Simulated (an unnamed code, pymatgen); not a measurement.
**What cell gives these lines?**

Radiation: Cu Kα (mean) X-rays, λ = 1.54184 Å. One phase. It contains Rb, Sc and P. Its calculated density is 2.65 g/cm³.

The pattern is calculated, not measured: kinematic powder X-ray diffraction, neutral independent atoms without anomalous dispersion, Lorentz-polarisation factor of an unpolarised beam without monochromator (pymatgen; isotropic B of 0.95 Å² (Rb), 0.94 Å² (Sc) and 1.06 Å² (P)). Listed are lines of intensity 1 or more between 0° and 65°.

| 2θ (°) | d (Å) | I |
| --- | --- | --- |
| 12.678 | 6.9825 | 12.3 |
| 20.277 | 4.3795 | 26.4 |
| 25.514 | 3.4912 | 27.3 |
| 27.218 | 3.2763 | 100.0 |
| 27.346 | 3.2613 | 7.6 |
| 30.246 | 2.9549 | 72.3 |
| 37.651 | 2.3891 | 6.2 |
| 37.746 | 2.3832 | 2.1 |
| 38.686 | 2.3275 | 1.4 |
| 39.059 | 2.3061 | 44.1 |
| 41.226 | 2.1898 | 1.3 |
| 44.396 | 2.0405 | 6.8 |
| 47.236 | 1.9242 | 17.7 |
| 48.023 | 1.8945 | 44.8 |
| 48.259 | 1.8858 | 34.5 |
| 49.799 | 1.8310 | 2.1 |
| 52.416 | 1.7456 | 3.4 |
| 55.372 | 1.6592 | 3.7 |
| 56.146 | 1.6382 | 1.8 |
| 56.428 | 1.6307 | 12.8 |
| 60.593 | 1.5282 | 1.2 |
| 62.905 | 1.4774 | 6.5 |
| 63.228 | 1.4707 | 6.9 |
| 63.752 | 1.4598 | 6.7 |
| 63.817 | 1.4585 | 1.2 |

Q: What are the crystal system, the lattice parameters and the possible space groups?

A cell with tetragonal axes accounts for every line: 1/d² = (h² + k²)/a² + l²/c². Least squares over the listed lines gives 1/a² = 0.047009 and 1/c² = 0.005128 Å⁻².

```
2θ (°)  1/d² obs  hkl  1/d² calc
12.678   0.02051  002    0.02051
20.277   0.05214  101    0.05214
25.514   0.08204  004    0.08204
27.218   0.09315  103    0.09316
27.346   0.09402  110    0.09402
30.246   0.11453  112    0.11453
37.651   0.17520  105    0.17520
37.746   0.17606  114    0.17606
38.686   0.18460  006    0.18460
39.059   0.18803  200    0.18804
41.226   0.20855  202    0.20855
44.396   0.24017  211    0.24017
47.236   0.27007  204    0.27008
48.023   0.27861  116    0.27861
48.259   0.28119  213    0.28119
49.799   0.29827  107    0.29826
52.416   0.32817  008    0.32817
55.372   0.36324  215    0.36324
```

(The table shows the first 18 lines; the rest index alike.) Cell: a = 4.6122 Å, c = 13.9650 Å; volume 297.1 Å³.

All indices obey h+k+l=2n, so the lattice is body-centred (I). The space group sets no further condition on zones or rows. Absences alone leave I4, I-4, I4/m, I422, I4mm, I-4m2, I-42m and I4/mmm; intensities must choose among them.

The cell's mass is ρV/1.6605 = 475 u, which 2 × RbSc2P2 (237.33 u each) matches.

The structure behind the pattern is RbSc₂P₂ in I4/mmm (no. 139):

| site | atom | x | y | z |
| --- | --- | --- | --- | --- |
| 2a | Rb | 0 | 0 | 0 |
| 4d | Sc | 1/2 | 0 | 1/4 |
| 4e | P | 1/2 | 1/2 | 0.1651 |

A made-up structure: cell and coordinates come from a PBE relaxation of a made-up starting structure.

What the underlying runs cost (RbSc2P2), all on 4 threads of Arm Neoverse V1, shared host:

| program | run | level | atoms | k-mesh | cutoff | wall time |
| --- | --- | --- | --- | --- | --- | --- |
| pymatgen | X-ray powder pattern | – | – | – | – | 1.6 s |
| unnamed code | cell relaxation | PBE | 5 | 9×9×9 | 420 eV | 35 s |

[Logs are printed without paths, hosts, clocks, repeated set-up lines and the standing remarks that a program may print on its own settings, such as how far it seeks lower states.]

[A formula made up here can match a known compound.]
